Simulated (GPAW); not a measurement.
# A 8-layer slab of Au(100): work function by functional and basis

Aim: the work function of both faces of a 8-layer slab of Au(100), and its spread over functionals and bases.

Method: GPAW, PAW setups; slab in vacuum, relaxation, in the first sound run; inputs show where later runs differ, in GPAW 26.7.0.

## (1) Set-up

The cell holds 8 atoms: 8 Au. Cell: a = 2.885 Å, b = 2.885 Å, c = 30.280 Å, α = 90.0°, β = 90.0°, γ = 90.0°. Vacuum lies along c.

## (2) Relaxing the atoms

Forces are removed first; all later runs use this geometry. The lowest 4 atoms are held at bulk positions and keep their forces.

run.py

```python
import json
import numpy as np
from ase import Atoms
from ase.constraints import FixAtoms
from ase.optimize import BFGS
from gpaw import GPAW, PW

slab = Atoms(
    ['Au', 'Au', 'Au', 'Au', 'Au', 'Au', 'Au', 'Au'],
    positions=[
        [1.44250, 1.44250, 8.00000],
        [0.00000, 0.00000, 10.04000],
        [1.44250, 1.44250, 12.08000],
        [0.00000, 0.00000, 14.12000],
        [1.44250, 1.44250, 16.16000],
        [0.00000, 0.00000, 18.20000],
        [1.44250, 1.44250, 20.24000],
        [0.00000, 0.00000, 22.28000]],
    cell=[[2.885, 0.0, 0.0], [0.0, 2.885, 0.0], [0.0, 0.0, 30.28]],
    pbc=[True, True, False])

slab.calc = GPAW(mode=PW(400), xc='PBE', kpts={'size': (11, 11, 1), 'gamma': True},
                 occupations={'name': 'fermi-dirac', 'width': 0.1}, nbands='160%',
                 convergence={'density': 1e-05}, maxiter=200,
                 poissonsolver={'dipolelayer': 'xy'},
                 symmetry={'tolerance': 1e-3, 'extra_ids': [1, 1, 1, 1, 0, 0, 0, 0]}, txt='slab.txt')
result = {}
slab.set_constraint(FixAtoms([0, 1, 2, 3]))
path = []
opt = BFGS(slab, maxstep=0.2)
opt.attach(lambda: path.append((slab.get_potential_energy(), slab.positions.tolist(), slab.get_forces().tolist())))
result['relaxed'] = bool(opt.run(fmax=0.03, steps=40))
result['path'] = path
energy = slab.get_potential_energy()
fermi = slab.calc.get_fermi_level()
v = slab.calc.get_electrostatic_potential().mean((0, 1)) - fermi
n = slab.calc.get_pseudo_density().mean((0, 1))
L = slab.cell[2, 2]
z = np.arange(len(v)) * L / len(v)
low, high = slab.positions[:, 2].min(), slab.positions[:, 2].max()
below, above = np.interp([low - 5.8, high + 5.8], z, v)
slopes = [np.interp(x, z, np.gradient(v, z)) for x in (low - 5.8, high + 5.8)]
eps = np.array([[slab.calc.get_eigenvalues(k, s) for k in range(len(slab.calc.get_ibz_k_points()))]
                for s in range(slab.calc.get_number_of_spins())]) - fermi
top, bottom = eps[eps < 0].max(), eps[eps > 0].min()
dipole = slab.get_dipole_moment()[2]
print(f'energy {energy:.4f} eV, Fermi level {fermi:.4f} eV, dipole {dipole:.5f} e A')
print(f'potential 5.8 A off the faces, from the Fermi level: lower {below:.4f} eV, upper {above:.4f} eV')
print(f'slope of the potential there: lower {slopes[0]:.5f}, upper {slopes[1]:.5f} eV/A')
print(f'nearest levels on the mesh: {top:.4f} and {bottom:.4f} eV')
print('magnetic moment', round(slab.get_magnetic_moment(), 3))
result.update(energy=energy, fermi=fermi, dipole=dipole, below=below, above=above, slopes=slopes, edges=[top, bottom],
              z=z.tolist(), v=v.tolist(), n=n.tolist(), positions=slab.positions.tolist(),
              forces=slab.get_forces(apply_constraint=False).tolist(), moments=slab.get_magnetic_moments().tolist())
json.dump(result, open('result.json', 'w'))
```

The run is started by

```
$ OMP_NUM_THREADS=1 OPENBLAS_NUM_THREADS=1 python run.py
```

The program printed:

```text
Step          Energy          fmax
BFGS:    0      -23.983758        0.450475
BFGS:    1      -23.986906        0.430090
BFGS:    2      -24.038232        0.361135
BFGS:    3      -24.042612        0.353998
BFGS:    4      -24.056991        0.325661
BFGS:    5      -24.070741        0.321150
BFGS:    6      -24.089963        0.264457
BFGS:    7      -24.100065        0.250982
BFGS:    8      -24.103547        0.230491
BFGS:    9      -24.107108        0.202129
BFGS:   10      -24.110685        0.108148
BFGS:   11      -24.112972        0.047662
BFGS:   12      -24.113588        0.029411
energy -24.0803 eV, Fermi level 2.9639 eV, dipole -0.00286 e A
potential 5.8 A off the faces, from the Fermi level: lower 5.0928 eV, upper 5.1421 eV
slope of the potential there: lower -0.00001, upper 0.00000 eV/A
nearest levels on the mesh: -0.0470 and 0.0674 eV
magnetic moment 0.0
```

Run time: 20 min. Hardware: 1 thread of Intel Xeon 6975P-C (Granite Rapids), shared host; peak memory 0.32 GiB.

The steps of the relaxation:

```
step  energy less that of the first step (eV)  largest force (eV/Å)
   1                                   0.0000                0.4505
   2                                  -0.0031                0.4301
   3                                  -0.0538                0.3611
   4                                  -0.0581                0.3540
   5                                  -0.0723                0.3257
   6                                  -0.0859                0.3212
   7                                  -0.1050                0.2645
   8                                  -0.1152                0.2510
   9                                  -0.1187                0.2305
  10                                  -0.1223                0.2021
  11                                  -0.1259                0.1081
  12                                  -0.1282                0.0477
  13                                  -0.1288                0.0294
```

The atoms that moved most (Å):

```
atom     dx     dy     dz  length
 Au8  0.000  0.000  0.473   0.473
 Au7  0.000  0.000  0.375   0.375
 Au6  0.000  0.000  0.260   0.260
 Au5  0.000  0.000  0.130   0.130
```

Final coordinates:

```cif
data_structure
_symmetry_space_group_name_H-M 'P 1'
_symmetry_Int_Tables_number 1
_cell_length_a 2.8850
_cell_length_b 2.8850
_cell_length_c 30.2800
_cell_angle_alpha 90.000
_cell_angle_beta 90.000
_cell_angle_gamma 90.000
_cell_volume 252.03
loop_
_atom_site_label
_atom_site_type_symbol
_atom_site_fract_x
_atom_site_fract_y
_atom_site_fract_z
_atom_site_occupancy
Au1 Au 0.50000 0.50000 0.26420 1
Au2 Au 0.00000 0.00000 0.33157 1
Au3 Au 0.50000 0.50000 0.39894 1
Au4 Au 0.00000 0.00000 0.46631 1
Au5 Au 0.50000 0.50000 0.53799 1
Au6 Au 0.00000 0.00000 0.60964 1
Au7 Au 0.50000 0.50000 0.68081 1
Au8 Au 0.00000 0.00000 0.75142 1
```

This step gave:

```yaml
dipole_along_the_normal: -0.002863 e·Å
levels_nearest_the_fermi_level_on_the_mesh: -0.04704, 0.06736 eV from the Fermi level
upper_work_function: 5.142 eV
lower_work_function: 5.093 eV
```

The electrostatic potential energy of an electron (without an applied field's), less the Fermi level, planar mean oscillates, so the rows of the table below give means over windows of 2.16 Å about each position, cut where the curve ends. Its maxima inside the range that stand out by 2 % of the span (Å: eV): 9.0: -1.45, 11.0: -1.65, 13.1: -1.62, 15.2: -0.433, 17.4: -0.372, 19.6: -0.467, 21.7: -0.464. Its minima: 8.0: -19.5, 10.1: -19.9, 12.1: -19.9, 14.2: -19.8, 16.3: -19.7, 18.5: -19.7, 20.7: -19.6, 22.7: -19.2.

The electrostatic potential energy of an electron (without an applied field's), less the Fermi level, planar mean by z; means over each step:

```
z (Å)  electrostatic potential energy of an electron (without an applied field's), less the Fermi level, planar mean (eV)
 1.08                                                                                                                5.09
 3.24                                                                                                                5.09
 5.40                                                                                                                4.96
 7.56                                                                                                               -7.39
 9.72                                                                                                               -9.62
11.88                                                                                                               -9.62
14.04                                                                                                               -9.38
16.20                                                                                                               -9.06
18.36                                                                                                               -9.04
20.52                                                                                                               -9.04
22.68                                                                                                               -8.50
24.84                                                                                                                4.58
27.00                                                                                                                5.14
29.16                                                                                                                5.14
```

The pseudo valence density, planar mean oscillates, so the rows of the table below give means over windows of 2.16 Å about each position, cut where the curve ends. Its maxima inside the range that stand out by 2 % of the span (Å: e/Å³): 8.0: 1.11, 9.9: 1.09, 12.1: 1.12, 14.1: 1.10, 16.2: 1.10, 18.4: 1.09, 20.5: 1.10, 22.7: 1.10. Its minima: 9.1: 0.338, 11.0: 0.337, 13.2: 0.344, 15.1: 0.283, 17.3: 0.284, 19.5: 0.290, 21.6: 0.293.

Pseudo valence density, planar mean against z; means over each step:

| z (Å) | pseudo valence density, planar mean (e/Å³) |
| --- | --- |
| 3.24 | 1.5e-5 |
| 5.40 | 0.00597 |
| 7.56 | 0.539 |
| 9.72 | 0.635 |
| 11.88 | 0.633 |
| 14.04 | 0.623 |
| 16.20 | 0.611 |
| 18.36 | 0.611 |
| 20.52 | 0.613 |
| 22.68 | 0.597 |
| 24.84 | 0.0276 |
| 27.00 | 6.0e-5 |

The relaxation lowered the energy of the cell by 0.129 eV (energies extrapolated to zero smearing; the optimiser's log prints free energies). The largest force left on a free atom is 0.029 eV/Å.

## (3) The slab's potential

The work function is the vacuum plateau of the electrostatic potential less the Fermi level; a dipole layer lets the two faces have plateaus of their own.

This step: GPAW, PAW setups; slab in vacuum (GPAW 26.7.0).

run.py, as its differences from that of step 2:

```diff
@@ -3,4 +3,2 @@
 from ase import Atoms
-from ase.constraints import FixAtoms
-from ase.optimize import BFGS
 from gpaw import GPAW, PW
@@ -14,6 +12,6 @@
         [0.00000, 0.00000, 14.12000],
-        [1.44250, 1.44250, 16.16000],
-        [0.00000, 0.00000, 18.20000],
-        [1.44250, 1.44250, 20.24000],
-        [0.00000, 0.00000, 22.28000]],
+        [1.44250, 1.44250, 16.29019],
+        [-0.00000, -0.00000, 18.45980],
+        [1.44250, 1.44250, 20.61478],
+        [0.00000, -0.00000, 22.75292]],
     cell=[[2.885, 0.0, 0.0], [0.0, 2.885, 0.0], [0.0, 0.0, 30.28]],
@@ -25,10 +23,4 @@
                  poissonsolver={'dipolelayer': 'xy'},
-                 symmetry={'tolerance': 1e-3, 'extra_ids': [1, 1, 1, 1, 0, 0, 0, 0]}, txt='slab.txt')
+                 symmetry={'tolerance': 1e-3}, txt='slab.txt')
 result = {}
-slab.set_constraint(FixAtoms([0, 1, 2, 3]))
-path = []
-opt = BFGS(slab, maxstep=0.2)
-opt.attach(lambda: path.append((slab.get_potential_energy(), slab.positions.tolist(), slab.get_forces().tolist())))
-result['relaxed'] = bool(opt.run(fmax=0.03, steps=40))
-result['path'] = path
 energy = slab.get_potential_energy()
```

The program printed:

```text
energy -24.0803 eV, Fermi level 2.9639 eV, dipole -0.00303 e A
potential 5.8 A off the faces, from the Fermi level: lower 5.0920 eV, upper 5.1429 eV
slope of the potential there: lower 0.00004, upper -0.00003 eV/A
nearest levels on the mesh: -0.0470 and 0.0674 eV
magnetic moment 0.0
```

Wall time 3.5 min (1 thread); peak memory 0.32 GiB.

This step gave:

```yaml
dipole_along_the_normal: -0.003027 e·Å
levels_nearest_the_fermi_level_on_the_mesh: -0.04701, 0.06736 eV from the Fermi level
upper_work_function: 5.143 eV
lower_work_function: 5.092 eV
```

The electrostatic potential energy of an electron (without an applied field's), less the Fermi level, planar mean oscillates, so the rows of the table below give means over windows of 2.16 Å about each position, cut where the curve ends. Its maxima inside the range that stand out by 2 % of the span (Å: eV): 9.0: -1.45, 11.0: -1.65, 13.1: -1.62, 15.2: -0.433, 17.4: -0.372, 19.6: -0.467, 21.7: -0.464. Its minima: 8.0: -19.5, 10.1: -19.9, 12.1: -19.9, 14.2: -19.8, 16.3: -19.7, 18.5: -19.7, 20.7: -19.6, 22.7: -19.2.

The electrostatic potential energy of an electron (without an applied field's), less the Fermi level, planar mean by z; means over each step:

(Unchanged from step 2.)

The pseudo valence density, planar mean oscillates, so the rows of the table below give means over windows of 2.16 Å about each position, cut where the curve ends. Its maxima inside the range that stand out by 2 % of the span (Å: e/Å³): 8.0: 1.11, 9.9: 1.09, 12.1: 1.12, 14.1: 1.10, 16.2: 1.10, 18.4: 1.09, 20.5: 1.10, 22.7: 1.10. Its minima: 9.1: 0.338, 11.0: 0.337, 13.2: 0.344, 15.1: 0.283, 17.3: 0.284, 19.5: 0.290, 21.6: 0.293.

The pseudo valence density, planar mean by z; means over each step:

```csv
z (Å),"pseudo valence density, planar mean (e/Å³)"
3.24,1.5e-5
5.40,0.00597
7.56,0.539
9.72,0.635
11.88,0.633
14.04,0.623
16.20,0.611
18.36,0.611
20.52,0.613
22.68,0.597
24.84,0.0276
27.00,6.0e-5
```

Force by atom:

```csv
atom,x (eV/Å),y (eV/Å),z (eV/Å),size
Au1,0.000,0.000,-0.454,0.454
Au2,0.000,0.000,-0.141,0.141
Au3,0.000,0.000,0.010,0.010
Au4,0.000,0.000,0.568,0.568
Au5,0.000,0.000,0.023,0.023
Au6,0.000,0.000,-0.029,0.029
Au7,0.000,0.000,0.017,0.017
Au8,0.000,0.000,0.008,0.008
```

The potential is flat to 3.7e-5 eV/Å where it is read, so the vacuum is wide enough.

## (4) Self-consistent run: xc = "vdW-DF2"

The same geometry under vdW-DF2, to see how far the functional moves the levels against the vacuum (the van der Waals functionals take revPBE setups).

run.py, as its differences from that of step 3:

```diff
@@ -19,3 +19,3 @@
 
-slab.calc = GPAW(mode=PW(400), xc='PBE', kpts={'size': (11, 11, 1), 'gamma': True},
+slab.calc = GPAW(mode=PW(400), xc='vdW-DF2', kpts={'size': (11, 11, 1), 'gamma': True},
                  occupations={'name': 'fermi-dirac', 'width': 0.1}, nbands='160%',
```

The program printed:

```text
energy -1305.7409 eV, Fermi level 3.0040 eV, dipole -0.00302 e A
potential 5.8 A off the faces, from the Fermi level: lower 5.4247 eV, upper 5.4755 eV
slope of the potential there: lower -0.00008, upper 0.00007 eV/A
nearest levels on the mesh: -0.1440 and 0.0115 eV
magnetic moment 0.0
```

Run time: 3.2 min. Hardware: 1 thread; peak memory 0.47 GiB.

Numbers from this step:

* dipole along the normal: -0.003021 e·Å
* levels nearest the Fermi level on the mesh: -0.1440, 0.01148 eV from the Fermi level
* upper work function: 5.475 eV
* lower work function: 5.425 eV

The electrostatic potential energy of an electron (without an applied field's), less the Fermi level, planar mean oscillates, so the rows of the table below give means over windows of 2.16 Å about each position, cut where the curve ends. Its maxima inside the range that stand out by 2 % of the span (Å: eV): 9.0: -1.87, 11.0: -2.08, 13.1: -2.06, 15.2: -0.862, 17.4: -0.794, 19.6: -0.883, 21.7: -0.868. Its minima: 8.0: -19.7, 10.1: -20.2, 12.1: -20.2, 14.2: -20.0, 16.3: -19.9, 18.5: -20.0, 20.7: -19.9, 22.7: -19.4.

Table of electrostatic potential energy of an electron (without an applied field's), less the Fermi level, planar mean by z; means over each step:

| z (Å) | electrostatic potential energy of an electron (without an applied field's), less the Fermi level, planar mean (eV) |
| --- | --- |
| 1.08 | 5.43 |
| 3.24 | 5.42 |
| 5.40 | 5.26 |
| 7.56 | -7.50 |
| 9.72 | -9.97 |
| 11.88 | -9.99 |
| 14.04 | -9.74 |
| 16.20 | -9.41 |
| 18.36 | -9.39 |
| 20.52 | -9.38 |
| 22.68 | -8.71 |
| 24.84 | 4.82 |
| 27.00 | 5.47 |
| 29.16 | 5.47 |

The pseudo valence density, planar mean oscillates, so the rows of the table below give means over windows of 2.16 Å about each position, cut where the curve ends. Its maxima inside the range that stand out by 2 % of the span (Å: e/Å³): 8.0: 1.11, 9.9: 1.09, 12.1: 1.12, 14.1: 1.11, 16.2: 1.10, 18.4: 1.10, 20.5: 1.10, 22.7: 1.11. Its minima: 9.1: 0.334, 11.0: 0.334, 13.2: 0.341, 15.1: 0.280, 17.3: 0.281, 19.5: 0.286, 21.6: 0.289.

Table of pseudo valence density, planar mean by z; means over each step:

z (Å), pseudo valence density, planar mean (e/Å³) and a bar:
```
     3.24       0.00 
     5.40       0.01 
     7.56       0.54 #########################
     9.72       0.63 ##############################
    11.88       0.63 ##############################
    14.04       0.62 #############################
    16.20       0.61 #############################
    18.36       0.61 #############################
    20.52       0.61 #############################
    22.68       0.60 ############################
    24.84       0.03 #
    27.00       0.00
```

Force by atom:

```
atom  x (eV/Å)  y (eV/Å)  z (eV/Å)  size
 Au1      0.00      0.00     -1.61  1.61
 Au2      0.00      0.00     -0.14  0.14
 Au3      0.00      0.00      0.01  0.01
 Au4      0.00      0.00      0.73  0.73
 Au5      0.00      0.00      0.03  0.03
 Au6      0.00      0.00     -0.04  0.04
 Au7      0.00      0.00     -0.01  0.01
 Au8      0.00      0.00      1.04  1.04
```

The upper face's work function is 5.475 eV, against 5.143 eV in the first plane-wave PBE run at this geometry.

## (5) Self-consistent run: xc = "RPBE"

The same geometry under RPBE, to see how far the functional moves the levels against the vacuum.

run.py, as its differences from that of step 4:

```diff
@@ -19,3 +19,3 @@
 
-slab.calc = GPAW(mode=PW(400), xc='vdW-DF2', kpts={'size': (11, 11, 1), 'gamma': True},
+slab.calc = GPAW(mode=PW(400), xc='RPBE', kpts={'size': (11, 11, 1), 'gamma': True},
                  occupations={'name': 'fermi-dirac', 'width': 0.1}, nbands='160%',
```

The program printed:

```text
energy -19.5947 eV, Fermi level 3.1096 eV, dipole -0.00296 e A
potential 5.8 A off the faces, from the Fermi level: lower 4.9072 eV, upper 4.9566 eV
slope of the potential there: lower 0.00002, upper 0.00002 eV/A
nearest levels on the mesh: -0.0369 and 0.0651 eV
magnetic moment 0.0
```

It took 2.5 min on 1 thread; peak memory 0.32 GiB.

This step gave:

* dipole along the normal: -0.002960 e·Å
* levels nearest the Fermi level on the mesh: -0.03689, 0.06515 eV from the Fermi level
* upper work function: 4.957 eV
* lower work function: 4.907 eV

The upper face's work function is 4.957 eV, against 5.143 eV in the first plane-wave PBE run at this geometry.

## (6) Self-consistent run: xc = "LDA"

The same geometry under LDA, to see how far the functional moves the levels against the vacuum.

run.py, as its differences from that of step 5:

```diff
@@ -19,3 +19,3 @@
 
-slab.calc = GPAW(mode=PW(400), xc='RPBE', kpts={'size': (11, 11, 1), 'gamma': True},
+slab.calc = GPAW(mode=PW(400), xc='LDA', kpts={'size': (11, 11, 1), 'gamma': True},
                  occupations={'name': 'fermi-dirac', 'width': 0.1}, nbands='160%',
```

The program printed:

```text
energy -33.1199 eV, Fermi level 2.5519 eV, dipole -0.00304 e A
potential 5.8 A off the faces, from the Fermi level: lower 5.5161 eV, upper 5.5673 eV
slope of the potential there: lower 0.00002, upper -0.00006 eV/A
nearest levels on the mesh: -0.0552 and 0.0728 eV
magnetic moment 0.0
```

Wall time 6.1 min (1 thread); peak memory 0.32 GiB.

Numbers from this step:

* dipole along the normal: -0.003038 e·Å
* levels nearest the Fermi level on the mesh: -0.05521, 0.07276 eV from the Fermi level
* upper work function: 5.567 eV
* lower work function: 5.516 eV

The upper face's work function is 5.567 eV, against 5.143 eV in the first plane-wave PBE run at this geometry.

## (7) OptPBE vdW: xc = "optPBE-vdW"

The same geometry under optPBE-vdW, to see how far the functional moves the levels against the vacuum (the van der Waals functionals take revPBE setups).

run.py, as its differences from that of step 6:

```diff
@@ -19,3 +19,3 @@
 
-slab.calc = GPAW(mode=PW(400), xc='LDA', kpts={'size': (11, 11, 1), 'gamma': True},
+slab.calc = GPAW(mode=PW(400), xc='optPBE-vdW', kpts={'size': (11, 11, 1), 'gamma': True},
                  occupations={'name': 'fermi-dirac', 'width': 0.1}, nbands='160%',
```

The program printed:

```text
energy -153.8141 eV, Fermi level 2.9165 eV, dipole -0.00294 e A
potential 5.8 A off the faces, from the Fermi level: lower 5.2483 eV, upper 5.2973 eV
slope of the potential there: lower 0.00002, upper 0.00000 eV/A
nearest levels on the mesh: -0.1574 and 0.0304 eV
magnetic moment 0.0
```

Wall time 3.2 min (1 thread); peak memory 0.47 GiB.

This step gave:

| Property | Result |
| --- | --- |
| dipole along the normal | -0.002943 e·Å |
| levels nearest the Fermi level on the mesh | -0.1574, 0.03041 eV from the Fermi level |
| upper work function | 5.297 eV |
| lower work function | 5.248 eV |

The upper face's work function is 5.297 eV, against 5.143 eV in the first plane-wave PBE run at this geometry.

[end of part 1 of 2]

[Logs are printed without paths, hosts, clocks, repeated set-up lines and the standing remarks that a program may print on its own settings, such as how far it seeks lower states.]

[Hosts, paths, dates, database ids (printed as entryN), source tags and the programs' standing remarks are cut or masked in the printed files.]
